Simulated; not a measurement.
Entries from a set of simulations; values are calculated unless marked as measured.

```json
{"subject": "TiSn (model cell, started as layered BN type): relaxing the cell for a phonon run", "lattice_ang": [[4.8023, 0.0, -0.0], [-2.4012, 4.159, -0.0], [-0.0, -0.0, 5.465]], "atoms": [["Ti", 0.3333, 0.6667, 0.25], ["Ti", 0.6667, 0.3333, 0.75], ["Sn", 0.6667, 0.3333, 0.25], ["Sn", 0.3333, 0.6667, 0.75]], "method": "DFT PBE, scalar-relativistic, plane waves, PAW", "program": "unnamed code", "settings_of_one_run": "cutoff 420 eV, 10×10×6 k-mesh, Methfessel-Paxton occupations, smearing width 0.15 eV", "cost": "3 runs, 31 s in all on 4 threads of Arm Neoverse V2, shared host (the runs of this entry)", "notes": "The structure was built from a prototype and need not be the compound’s stable phase. Spin-orbit coupling is left out, which can matter for the heavy elements here. The starting cell was built on a prototype and not taken from a measurement, so the phase need not exist.", "results": {"space_group_after_relaxation_within_0p01_a": "P6_3/mmc", "lattice_constant_a": "4.802 Å", "lattice_constant_b": "4.802 Å", "lattice_constant_c": "5.465 Å", "volume_per_atom": "27.3 Å³"}}
```

[Logs are printed without paths, hosts, clocks, repeated set-up lines and the standing remarks that a program may print on its own settings, such as how far it seeks lower states.]

[Hosts, paths, dates, database ids (printed as entryN), source tags and the programs' standing remarks are cut or masked in the printed files.]
